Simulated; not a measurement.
# LiBr (001) on LaNiO3(001): work function and capacitance, part 2 of 5

How does LiBr (001) on LaNiO3(001) act as a gate dielectric or work-function layer?

Plane-wave DFT, LDA, built-in PAW.

So far, work function, upper face (eV): step 2 (the bare metal) 6.42.

## 3. Film on the metal, relaxed, 17 atoms, units 1

System of this step: 1 unit of LiBr (001) on LaNiO3(001). The cell holds 17 atoms: 3 La, 9 O, 3 Ni, 1 Li and 1 Br. Its edges and angles: a = 3.889 Å, b = 3.889 Å, c = 30.065 Å, α = 90.0°, β = 90.0°, γ = 90.0°. Regions: metal, 15 atoms (3 La, 9 O and 3 Ni); film, 2 atoms (1 Li and 1 Br). Vacuum lies along c.

The structure is relaxed first, because levels and dipoles at a surface follow the positions of the outer atoms.

File input.yaml:

```yaml
crystal:
  lattice:
    - [3.8890873, 0.0, 0.0]
    - [0.0, 3.8890873, 0.0]
    - [0.0, 0.0, 30.0649415685]
  atoms:
    - { symbol: La, position: [0.0, 0.0, 0.2993519871] }
    - { symbol: O, position: [0.5, 0.5, 0.2993519871] }
    - { symbol: Ni, position: [0.5, 0.5, 0.3625680858] }
    - { symbol: O, position: [0.0, 0.5, 0.3625680858] }
    - { symbol: O, position: [0.5, 0.0, 0.3625680858] }
    - { symbol: La, position: [0.0, 0.0, 0.4257841845] }
    - { symbol: O, position: [0.5, 0.5, 0.4257841845] }
    - { symbol: Ni, position: [0.5, 0.5, 0.4890002832] }
    - { symbol: O, position: [0.0, 0.5, 0.4890002832] }
    - { symbol: O, position: [0.5, 0.0, 0.4890002832] }
    - { symbol: La, position: [0.0, 0.0, 0.5522163819] }
    - { symbol: O, position: [0.5, 0.5, 0.5522163819] }
    - { symbol: Ni, position: [0.5, 0.5, 0.6154324806] }
    - { symbol: O, position: [0.0, 0.5, 0.6154324806] }
    - { symbol: O, position: [0.5, 0.0, 0.6154324806] }
    - { symbol: Li, position: [0.0, 0.0, 0.7006480129] }
    - { symbol: Br, position: [0.5, 0.5, 0.7006480129] }
kpoints:
  mp_grid: { grid: [10, 10, 1] }
hamiltonian:
  xc: lda
scf:
  occupations: { method: fermi_dirac, width: 0.1 }
  convergence: { dr2_threshold: 1.0e-09 }
efield:
  axis: 3
  dipole_correction: true
  ramp_position: 0.97
  ramp_width: 0.06
relax:
  f_tol: 0.01
  max_steps: 90
  constraints: [{ sites: [0, 1, 2, 3, 4] }]
output:
  write_potential: true
  write_density: true
  volumetric_format: npy
```

Launch:

```console
$ dft run input.yaml --threads 4 --pin off --max-ram 12288MiB --backend cpu --events-out ev --progress --plain --runs-dir out
```

Numbers of over 12 decimals in the logs are rounded to 6 here.

What it wrote:

```text
[...]
Crystal: 17 atoms, lattice volume = 454.732 Å³
Basis set: ecut = 420 eV, 8989 PW (Γ)
Bands: 93, of which v1, the nominal top of the filled ones, is band 76 counted from 1 (75 counted from 0)
Symmetry: 8 space group operations
[...]
k-points: 21 of 100
[...]
SCF iter   1: F=—  HF=-43451.200678 eV  |F-HF|=—  |Δ(HF+E_count)|=         —  Δρ=2.17e-2  dr2=6.04e0  ethr=1.77e-3  p=-0.162 e·Å  D=-6.45e-2 V/Å  ΔV_dip=1.94 eV  dr2_dipole=1.51e0  V_vac-E_F(+/−)=4.40/2.46 eV  ⟨swp⟩=8.0  Hψ=8526  notcnv=0
[...]
SCF iter  16: F=-43450.967707 eV  HF=-43450.967707 eV  |F-HF|=1.60e-10  |Δ(HF+E_count)|=   5.62e-9  Δρ=3.99e-7  dr2=9.37e-10  ethr=1.00e-12  p=-0.183 e·Å  D=-7.27e-2 V/Å  ΔV_dip=2.19 eV  dr2_dipole=9.66e-11  V_vac-E_F(+/−)=4.61/2.43 eV  ⟨swp⟩=8.2  Hψ=14142  notcnv=0
SCF 1 converged in 16 iterations: F = -43450.967707 eV  dr2 = 9.37e-10
[...]
relax step   1: F+E_penalty+E_count = -43450.96770716 eV  Δ(F+E_penalty+E_count) = +0.000e0 eV  max|allowed force component| = 1.277e0 eV/Å  Δτ_max = 0.0000 Å  (16 SCF iters, accepted)
[...]
SCF iter   1: F=—  HF=-43451.602142 eV  |F-HF|=—  |Δ(HF+E_count)|=         —  Δρ=2.22e-2  dr2=5.41e0  ethr=3.10e-3  p=-0.183 e·Å  D=-7.27e-2 V/Å  ΔV_dip=2.19 eV  dr2_dipole=1.23e0  V_vac-E_F(+/−)=4.72/2.53 eV  ⟨swp⟩=5.2  Hψ=4894  notcnv=0  defer=1
[...]
SCF iter  16: F=-43451.449581 eV  HF=-43451.449581 eV  |F-HF|=5.02e-10  |Δ(HF+E_count)|=   8.88e-9  Δρ=2.78e-7  dr2=6.47e-10  ethr=1.00e-12  p=-0.215 e·Å  D=-8.54e-2 V/Å  ΔV_dip=2.57 eV  dr2_dipole=1.80e-10  V_vac-E_F(+/−)=4.91/2.34 eV  ⟨swp⟩=7.1  Hψ=13093  notcnv=0
SCF 2 converged in 16 iterations: F = -43451.449581 eV  dr2 = 6.47e-10
relax step   2: F+E_penalty+E_count = -43451.44958082 eV  Δ(F+E_penalty+E_count) = -4.819e-1 eV  max|allowed force component| = 6.148e-1 eV/Å  Δτ_max = 0.1938 Å  (16 SCF iters, accepted)
[...]
SCF iter  15: F=-43451.634205 eV  HF=-43451.634205 eV  |F-HF|=5.46e-10  |Δ(HF+E_count)|=  7.20e-10  Δρ=2.57e-7  dr2=3.88e-10  ethr=1.00e-12  p=-0.234 e·Å  D=-9.31e-2 V/Å  ΔV_dip=2.80 eV  dr2_dipole=7.70e-11  V_vac-E_F(+/−)=5.11/2.31 eV  ⟨swp⟩=8.2  Hψ=11565  notcnv=0
SCF 3 converged in 15 iterations: F = -43451.634205 eV  dr2 = 3.88e-10
[...]
relax step   3: F+E_penalty+E_count = -43451.63420538 eV  Δ(F+E_penalty+E_count) = -1.846e-1 eV  max|allowed force component| = 4.960e-1 eV/Å  Δτ_max = 0.1974 Å  (15 SCF iters, accepted)
[... from here on, the SCF cycles and remarks between the steps are left out ...]
relax step   4: F+E_penalty+E_count = -43451.77203871 eV  Δ(F+E_penalty+E_count) = -1.378e-1 eV  max|allowed force component| = 5.063e-1 eV/Å  Δτ_max = 0.1954 Å  (14 SCF iters, accepted)
relax step   5: F+E_penalty+E_count = -43451.89756780 eV  Δ(F+E_penalty+E_count) = -1.255e-1 eV  max|allowed force component| = 5.400e-1 eV/Å  Δτ_max = 0.1955 Å  (14 SCF iters, accepted)
relax step   6: F+E_penalty+E_count = -43452.00370617 eV  Δ(F+E_penalty+E_count) = -1.061e-1 eV  max|allowed force component| = 4.619e-1 eV/Å  Δτ_max = 0.1954 Å  (14 SCF iters, accepted)
relax step   7: F+E_penalty+E_count = -43452.10030133 eV  Δ(F+E_penalty+E_count) = -9.660e-2 eV  max|allowed force component| = 3.814e-1 eV/Å  Δτ_max = 0.1928 Å  (12 SCF iters, accepted)
relax step   8: F+E_penalty+E_count = -43452.17478943 eV  Δ(F+E_penalty+E_count) = -7.449e-2 eV  max|allowed force component| = 1.916e-1 eV/Å  Δτ_max = 0.1950 Å  (13 SCF iters, accepted)
relax step   9: F+E_penalty+E_count = -43452.22647956 eV  Δ(F+E_penalty+E_count) = -5.169e-2 eV  max|allowed force component| = 1.828e-1 eV/Å  Δτ_max = 0.1946 Å  (13 SCF iters, accepted)
relax step  10: F+E_penalty+E_count = -43452.23080636 eV  Δ(F+E_penalty+E_count) = -4.327e-3 eV  max|allowed force component| = 3.549e-1 eV/Å  Δτ_max = 0.0857 Å  (12 SCF iters, accepted)
relax step  11: F+E_penalty+E_count = -43452.23530757 eV  Δ(F+E_penalty+E_count) = -4.501e-3 eV  max|allowed force component| = 5.037e-2 eV/Å  Δτ_max = 0.0180 Å  (11 SCF iters, accepted)
SCF iter   1: F=—  HF=-43452.235801 eV  |F-HF|=—  |Δ(HF+E_count)|=         —  Δρ=7.26e-4  dr2=6.31e-4  ethr=2.92e-5  p=-0.311 e·Å  D=-1.24e-1 V/Å  ΔV_dip=3.72 eV  dr2_dipole=8.06e-5  V_vac-E_F(+/−)=6.12/2.40 eV  ⟨swp⟩=2.0  Hψ=2630  notcnv=0
[...]
SCF iter  10: F=-43452.235611 eV  HF=-43452.235611 eV  |F-HF|=2.04e-10  |Δ(HF+E_count)|=   2.15e-9  Δρ=1.48e-7  dr2=1.46e-10  ethr=1.00e-12  p=-0.311 e·Å  D=-1.24e-1 V/Å  ΔV_dip=3.72 eV  dr2_dipole=4.24e-14  V_vac-E_F(+/−)=6.12/2.40 eV  ⟨swp⟩=8.4  Hψ=12366  notcnv=0
SCF 12 converged in 10 iterations: F = -43452.235611 eV  dr2 = 1.46e-10
relax step  12: F+E_penalty+E_count = -43452.23561134 eV  Δ(F+E_penalty+E_count) = -3.038e-4 eV  max|allowed force component| = 3.810e-3 eV/Å  Δτ_max = 0.0091 Å  (10 SCF iters, accepted)
NSCF: frozen V_eff on 21 k-points
the band table was solved once a step of the walk had ended and its energy, with any forces and stress, was formed, with the checks that follow a solve (8740 applications of the Hamiltonian). They found nothing against the state; the energy, forces and stress were not computed again (output.eigenvalues in the input reference)
[...]
SCF converged after 10 iterations
Free energy (F): -43452.235611 eV
[...]
Internal energy: -43452.009201 eV  (E = F + TS)
E sigma→0 (E₀):  -43452.122406 eV
Entropy (-TS):   -0.226411 eV (-13.318 meV/atom)
Fermi energy:    2.854812 eV
Dipole field:    D = -0.123854 V/Å  (p = -0.311246 e·Å, saw-weighted, corrected)
Work function:   Φ+ = 6.1204 eV   Φ− = 2.3966 eV
[...]
--- Forces (eV/Å), atoms counted from 1 ---
  atom   1  La    -0.00000000     0.00000000     4.27477640
  atom   2  O     -0.00000000     0.00000000    -1.44556547
  atom   3  Ni     0.00000000     0.00000000    -0.39727723
  atom   4  O      0.00000000     0.00000000    -1.21631025
  atom   5  O      0.00000000     0.00000000    -1.21631025
  atom   6  La     0.00000000     0.00000000    -0.00046529
  atom   7  O      0.00000000     0.00000000    -0.00381006
  atom   8  Ni     0.00000000     0.00000000     0.00108583
  atom   9  O      0.00000000     0.00000000     0.00158526
  atom  10  O      0.00000000     0.00000000     0.00158526
  atom  11  La     0.00000000     0.00000000     0.00244705
  atom  12  O     -0.00000000     0.00000000    -0.00011068
  atom  13  Ni     0.00000000     0.00000000     0.00180494
  atom  14  O      0.00000000     0.00000000    -0.00239957
  atom  15  O      0.00000000     0.00000000    -0.00239957
  atom  16  Li    -0.00000000     0.00000000    -0.00066234
  atom  17  Br     0.00000000     0.00000000     0.00217747
  max |Σ_I F_I| component: 1.52e-4 eV/Å
--- Band table (eV; the first three rows and the last of 21) ---
  k-point 0: bands = [... 72 lower, 1.9705, 2.2501, 2.2568, 2.2568, 2.6102, 2.6102, 2.7457, 3.0847, ... 13 higher]
  k-point 1: bands = [... 72 lower, 2.0919, 2.2575, 2.2589, 2.4783, 2.5462, 2.5887, 2.9281, 3.2554, ... 13 higher]
  k-point 2: bands = [... 72 lower, 2.1678, 2.2649, 2.3813, 2.4345, 2.5432, 2.8615, 3.2910, 3.6111, ... 13 higher]
  k-point 20: bands = [... 72 lower, 2.6404, 2.6521, 3.1607, 3.9399, 3.9399, 4.1522, 4.1686, 4.1686, ... 13 higher]
--- Relaxed structure (12 steps of the walk, 12 accepted, 0 SCFs on fresh bases) ---
  F+E_penalty+E_count = -43452.23561134 eV   max|allowed force component| = 3.810e-3 eV/Å
  atoms:
    - { symbol: La, position: [0.0, 0.0, 0.2993519871] }
    - { symbol: O, position: [0.5, 0.5, 0.2993519871] }
    - { symbol: Ni, position: [0.5, 0.5, 0.362568] }
    - { symbol: O, position: [0.0, 0.5, 0.362568] }
    - { symbol: O, position: [0.5, 0.0, 0.362568] }
    - { symbol: La, position: [0, 0.0, 0.425788] }
    - { symbol: O, position: [0.5, 0.5, 0.423181] }
    - { symbol: Ni, position: [0.5, 0.5, 0.484720] }
    - { symbol: O, position: [0, 0.5, 0.482695] }
    - { symbol: O, position: [0.5, 0.0, 0.482695] }
    - { symbol: La, position: [0, 0.0, 0.547205] }
    - { symbol: O, position: [0.5, 0.5, 0.545133] }
    - { symbol: Ni, position: [0.5, 0.5, 0.607773] }
    - { symbol: O, position: [0, 0.5, 0.601932] }
    - { symbol: O, position: [0.5, 0.0, 0.601932] }
    - { symbol: Li, position: [0, 0.0, 0.646361] }
    - { symbol: Br, position: [0.5, 0.5, 0.684260] }
```

Elapsed: 7.8 min, on 4 threads of Arm Neoverse V1, shared host; peak memory 1.5 GiB; 30 min of CPU time.

Relaxation path:

| step | energy less that of the first step (eV) | largest force component (eV/Å) |
| --- | --- | --- |
| 1 | 0.0000 | 1.2766 |
| 2 | -0.4819 | 0.6148 |
| 3 | -0.6665 | 0.4960 |
| 4 | -0.8043 | 0.5063 |
| 5 | -0.9299 | 0.5400 |
| 6 | -1.0360 | 0.4619 |
| 7 | -1.1326 | 0.3814 |
| 8 | -1.2071 | 0.1916 |
| 9 | -1.2588 | 0.1828 |
| 10 | -1.2631 | 0.3549 |
| 11 | -1.2676 | 0.0504 |
| 12 | -1.2679 | 0.0038 |

Forces are held to the 8 operations that the run works with; a distortion that breaks them can't arise in this run.

The atoms that moved most (Å):

| atom | dx | dy | dz | length |
| --- | --- | --- | --- | --- |
| Li16 | 0.000 | 0.000 | -1.632 | 1.632 |
| Br17 | 0.000 | 0.000 | -0.493 | 0.493 |
| O15 | 0.000 | 0.000 | -0.406 | 0.406 |
| O14 | 0.000 | 0.000 | -0.406 | 0.406 |
| Ni13 | 0.000 | 0.000 | -0.230 | 0.230 |
| O12 | 0.000 | 0.000 | -0.213 | 0.213 |
| O10 | 0.000 | 0.000 | -0.190 | 0.190 |
| O9 | 0.000 | 0.000 | -0.190 | 0.190 |

This step gave:

```yaml
energy_at_zero_smearing: -43452.1224 eV
work_function_upper_face: 6.120 eV
work_function_lower_face: 2.397 eV
dipole_along_the_normal: -0.3112 e·Å
step_between_the_vacuum_levels: 3.724 eV
```

Running mean over 3.801 and then 2.75 Å of the planar mean; the ramp of the sawtooth is left out. Electron's electrostatic potential energy less the Fermi level against z:

| z (Å) | electron's electrostatic potential energy less the Fermi level (eV) |
| --- | --- |
| 3.5 | 2.38 |
| 4.0 | 2.34 |
| 4.5 | 2.28 |
| 5.0 | 2.15 |
| 5.5 | 1.82 |
| 6.0 | 1.17 |
| 6.5 | 0.209 |
| 7.0 | -0.891 |
| 7.5 | -2.10 |
| 8.0 | -3.50 |
| 8.5 | -4.84 |
| 9.0 | -5.82 |
| 9.5 | -6.53 |
| 10.0 | -7.09 |
| 10.5 | -7.36 |
| 11.0 | -7.35 |
| 11.5 | -7.32 |
| 12.0 | -7.27 |
| 12.5 | -7.20 |
| 13.0 | -7.21 |
| 13.5 | -7.25 |
| 14.0 | -7.19 |
| 14.5 | -7.08 |
| 15.0 | -7.10 |
| 15.5 | -7.09 |
| 16.0 | -6.98 |
| 16.5 | -6.83 |
| 17.0 | -6.57 |
| 17.5 | -6.16 |
| 18.0 | -5.67 |
| 18.5 | -5.11 |
| 19.0 | -4.23 |
| 19.5 | -3.10 |
| 20.0 | -1.97 |
| 20.5 | -0.774 |
| 21.0 | 0.572 |
| 21.5 | 1.93 |
| 22.0 | 3.08 |
| 22.5 | 4.03 |
| 23.0 | 4.85 |
| 23.5 | 5.51 |
| 24.0 | 5.92 |
| 24.5 | 6.08 |
| 25.0 | 6.11 |
| 25.5 | 6.12 |
| 26.0 | 6.12 |
| 26.5 | 6.11 |

The relaxation took 12 steps and lowered the energy by 1.3 eV; the largest force on the free atoms ends at 0.0038 eV/Å.

The work function is now 6.12 eV, -0.30 eV from the bare metal.

## 4. Atoms held, 17 atoms, units 1, field 0.1 V/Å

A sawtooth potential applies the field, turning back in the middle of the vacuum. With the dipole correction the typed value is the field outside the slab. The induced dipole is small, so the SCF threshold is tight.

File input.yaml:

```yaml
crystal:
  lattice:
    - [3.8890873, 0.0, 0.0]
    - [0.0, 3.8890873, 0.0]
    - [0.0, 0.0, 30.0649415685]
  atoms:
    - { symbol: La, position: [0.0, 0.0, 0.2993519871] }
    - { symbol: O, position: [0.5, 0.5, 0.2993519871] }
    - { symbol: Ni, position: [0.5, 0.5, 0.3625680858] }
    - { symbol: O, position: [0.0, 0.5, 0.3625680858] }
    - { symbol: O, position: [0.5, 0.0, 0.3625680858] }
    - { symbol: La, position: [0.0, 0.0, 0.425788095] }
    - { symbol: O, position: [0.5, 0.5, 0.4231805868] }
    - { symbol: Ni, position: [0.5, 0.5, 0.4847201471] }
    - { symbol: O, position: [0.0, 0.5, 0.4826951509] }
    - { symbol: O, position: [0.5, 0.0, 0.4826951509] }
    - { symbol: La, position: [0.0, 0.0, 0.5472048416] }
    - { symbol: O, position: [0.5, 0.5, 0.5451332297] }
    - { symbol: Ni, position: [0.5, 0.5, 0.6077734483] }
    - { symbol: O, position: [0.0, 0.5, 0.6019323379] }
    - { symbol: O, position: [0.5, 0.0, 0.6019323379] }
    - { symbol: Li, position: [0.0, 0.0, 0.6463608184] }
    - { symbol: Br, position: [0.5, 0.5, 0.6842599242] }
kpoints:
  mp_grid: { grid: [10, 10, 1] }
hamiltonian:
  xc: lda
scf:
  occupations: { method: fermi_dirac, width: 0.1 }
  convergence: { dr2_threshold: 1.0e-10 }
efield:
  axis: 3
  dipole_correction: true
  ramp_position: 0.947
  ramp_width: 0.0606
  amplitude: 0.1
output:
  write_potential: true
  write_density: true
  volumetric_format: npy
```

What it wrote:

```text
[...]
Crystal: 17 atoms, lattice volume = 454.732 Å³
Basis set: ecut = 420 eV, 8989 PW (Γ)
Bands: 93, of which v1, the nominal top of the filled ones, is band 76 counted from 1 (75 counted from 0)
Symmetry: 8 space group operations
[...]
k-points: 21 of 100
[...]
SCF iter   1: F=—  HF=-43466.836590 eV  |F-HF|=—  |Δ(HF+E_count)|=         —  Δρ=9.64e-2  dr2=1.20e2  ethr=3.10e-3  p=0.121 e·Å  D=4.81e-2 V/Å  ΔV_dip=-1.45 eV  dr2_dipole=1.04e1  V_vac-E_F(+/−)=9.81/8.51 eV  ⟨swp⟩=7.3  Hψ=8621  notcnv=0  defer=65
[...]
SCF iter  28: F=-43452.211157 eV  HF=-43452.211157 eV  |F-HF|=1.24e-10  |Δ(HF+E_count)|=  2.40e-10  Δρ=1.04e-7  dr2=6.67e-11  ethr=1.00e-12  p=-0.178 e·Å  D=-7.07e-2 V/Å  ΔV_dip=2.13 eV  dr2_dipole=1.34e-11  V_vac-E_F(+/−)=6.76/1.88 eV  ⟨swp⟩=19.0  Hψ=10253  notcnv=0
SCF 1 converged in 28 iterations: F = -43452.211157 eV  dr2 = 6.67e-11
[...]
SCF converged after 28 iterations
Free energy (F): -43452.211157 eV
[...]
Internal energy: -43451.983458 eV  (E = F + TS)
E sigma→0 (E₀):  -43452.097307 eV
Entropy (-TS):   -0.227699 eV (-13.394 meV/atom)
Fermi energy:    2.887827 eV
Dipole field:    D = -0.070732 V/Å  (p = -0.177751 e·Å, saw-weighted, corrected)
Work function:   not extracted (applied field tilts the vacuum); planar V_es + V_field profile in the machine report
[...]
--- Band table (eV; the first three rows and the last of 21) ---
  k-point 0: bands = [... 72 lower, 2.0074, 2.2857, 2.2998, 2.2998, 2.6448, 2.6448, 2.7696, 3.0989, ... 13 higher]
  k-point 1: bands = [... 72 lower, 2.1284, 2.2961, 2.3008, 2.5101, 2.5795, 2.6236, 2.9491, 3.2758, ... 13 higher]
  k-point 2: bands = [... 72 lower, 2.2022, 2.3082, 2.4161, 2.4687, 2.5792, 2.8849, 3.3134, 3.6549, ... 13 higher]
  k-point 20: bands = [... 72 lower, 2.6735, 2.6850, 3.1968, 3.9842, 3.9842, 4.1958, 4.2116, 4.2116, ... 13 higher]
```

It took 2.6 min on 4 threads; peak memory 1.7 GiB.

Numbers from this step:

```
energy at zero smearing : -43452.0973 eV
dipole along the normal : -0.1778 e·Å
```

The dipole is -0.178 e·Å.

## 5. Atoms held, 17 atoms, units 1, field -0.1 V/Å

input.yaml, as its differences from that of step 4:

```diff
@@ -35,3 +35,3 @@
   ramp_width: 0.0606
-  amplitude: 0.1
+  amplitude: -0.1
 output:
```

What it wrote:

```text
[...]
Crystal: 17 atoms, lattice volume = 454.732 Å³
Basis set: ecut = 420 eV, 8989 PW (Γ)
Bands: 93, of which v1, the nominal top of the filled ones, is band 76 counted from 1 (75 counted from 0)
Symmetry: 8 space group operations
[...]
k-points: 21 of 100
[...]
SCF iter   1: F=—  HF=-43466.842082 eV  |F-HF|=—  |Δ(HF+E_count)|=         —  Δρ=9.64e-2  dr2=1.19e2  ethr=3.10e-3  p=-0.121 e·Å  D=-4.81e-2 V/Å  ΔV_dip=1.45 eV  dr2_dipole=1.05e1  V_vac-E_F(+/−)=8.51/9.83 eV  ⟨swp⟩=7.3  Hψ=8610  notcnv=0  defer=68
[...]
SCF iter  37: F=-43452.273339 eV  HF=-43452.273339 eV  |F-HF|=2.18e-10  |Δ(HF+E_count)|=  8.00e-10  Δρ=9.31e-8  dr2=4.22e-11  ethr=1.00e-12  p=-0.443 e·Å  D=-1.76e-1 V/Å  ΔV_dip=5.30 eV  dr2_dipole=3.26e-12  V_vac-E_F(+/−)=5.41/2.88 eV  ⟨swp⟩=17.7  Hψ=11362  notcnv=0
SCF 1 converged in 37 iterations: F = -43452.273339 eV  dr2 = 4.22e-11
[...]
SCF converged after 37 iterations
Free energy (F): -43452.273339 eV
[...]
Internal energy: -43452.048265 eV  (E = F + TS)
E sigma→0 (E₀):  -43452.160802 eV
Entropy (-TS):   -0.225073 eV (-13.240 meV/atom)
Fermi energy:    2.986353 eV
Dipole field:    D = -0.176272 V/Å  (p = -0.442973 e·Å, saw-weighted, corrected)
Work function:   not extracted (applied field tilts the vacuum); planar V_es + V_field profile in the machine report
[...]
--- Band table (eV; the first three rows and the last of 21) ---
  k-point 0: bands = [... 72 lower, 2.0980, 2.3783, 2.3783, 2.3791, 2.7402, 2.7402, 2.8858, 3.2372, ... 13 higher]
  k-point 1: bands = [... 72 lower, 2.2198, 2.3787, 2.3864, 2.6109, 2.6777, 2.7185, 3.0715, 3.4013, ... 13 higher]
  k-point 2: bands = [... 72 lower, 2.2980, 2.3858, 2.5110, 2.5648, 2.6720, 3.0031, 3.4338, 3.7315, ... 13 higher]
  k-point 20: bands = [... 72 lower, 2.7719, 2.7837, 3.2892, 4.0605, 4.0605, 4.2731, 4.2900, 4.2900, ... 13 higher]
```

The job ended after 3 min (4 threads; peak memory 1.7 GiB).

Numbers from this step:

- energy at zero smearing: -43452.1608 eV
- dipole along the normal: -0.4430 e·Å

The dipole is -0.443 e·Å.

(Continued in part 3 of 5.)

[Logs are printed without paths, hosts, clocks, repeated set-up lines and the standing remarks that a program may print on its own settings, such as how far it seeks lower states.]

[Hosts, paths, dates, database ids (printed as entryN), source tags and the programs' standing remarks are cut or masked in the printed files.]

[Maps of the electrostatic potential energy from the program leave out the sawtooth potential of an applied field or a dipole correction, so their vacuum need not be flat; planar profiles and work functions include it.]
